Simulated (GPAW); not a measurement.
Entries from a set of simulations; values are calculated unless marked as measured.

```xyz
18
Lattice="9.000 0.000 0.000 0.000 9.000 0.000 0.000 0.000 43.035" Properties=species:S:1:pos:R:3 subject="A Nb chain with two Sn atoms in line: relaxation, then transmission at several levels" method="GPAW LCAO, PAW setups; Landauer transmission from Green's functions with principal layers (ASE), zero bias (and 2 further levels or steps)" program="GPAW 26.7.0" settings_of_one_run="DZP basis, PBE, grid spacing 0.2 Å, smearing width 0.1 eV, energies (-2, 2, 0.025) eV, broadening 0.0001 eV, 1×1×2 SCF mesh, 10 k-points along the leads, period 11.75 Å, temperature 300 K, bias (0.1, 0.2, 0.5, 1, 1.5, 2) V" cost="7 runs, 56 min in all on 1 thread of Arm Neoverse V1, shared host (the runs of this entry)" notes="A change of numerical settings alone (smearing 0.2) gives 1.00 G₀, so the conductance is not converged in them and the ranking of the bases holds for these settings only. The leads kept an estimated spacing and the cell its length, so the junction may be under some tension or compression. The geometry comes from the orbital basis, which tends to overbind, and kept the symmetry of the start, so a structure of lower symmetry may lie lower. The run had no spin polarisation, so a magnetic state, which chains and small molecules with open shells often have, wasn’t tested. Spin-orbit coupling is left out, which matters for the heavy atoms here. The currents use the zero-bias T(E) throughout, which holds only while the bias is small against the distance to the nearest feature." conductance="1.19 G₀" transmission_at_the_fermi_level_mean_of_the_spins="1.18" thermopower="15.0 μV/K"
Nb    4.500    4.500    1.175
Nb    4.500    4.500    3.525
Nb    4.500    4.500    5.875
Nb    4.500    4.500    8.225
Nb    4.500    4.500   10.575
Nb    4.500    4.500   12.925
Nb    4.500    4.500   15.275
Nb    4.500    4.500   17.435
Sn    4.500    4.500   20.206
Sn    4.500    4.500   22.829
Nb    4.500    4.500   25.600
Nb    4.500    4.500   27.760
Nb    4.500    4.500   30.110
Nb    4.500    4.500   32.460
Nb    4.500    4.500   34.810
Nb    4.500    4.500   37.160
Nb    4.500    4.500   39.510
Nb    4.500    4.500   41.860
```

[Logs are printed without paths, hosts, clocks, repeated set-up lines and the standing remarks that a program may print on its own settings, such as how far it seeks lower states.]

[Hosts, paths, dates, database ids (printed as entryN), source tags and the programs' standing remarks are cut or masked in the printed files.]
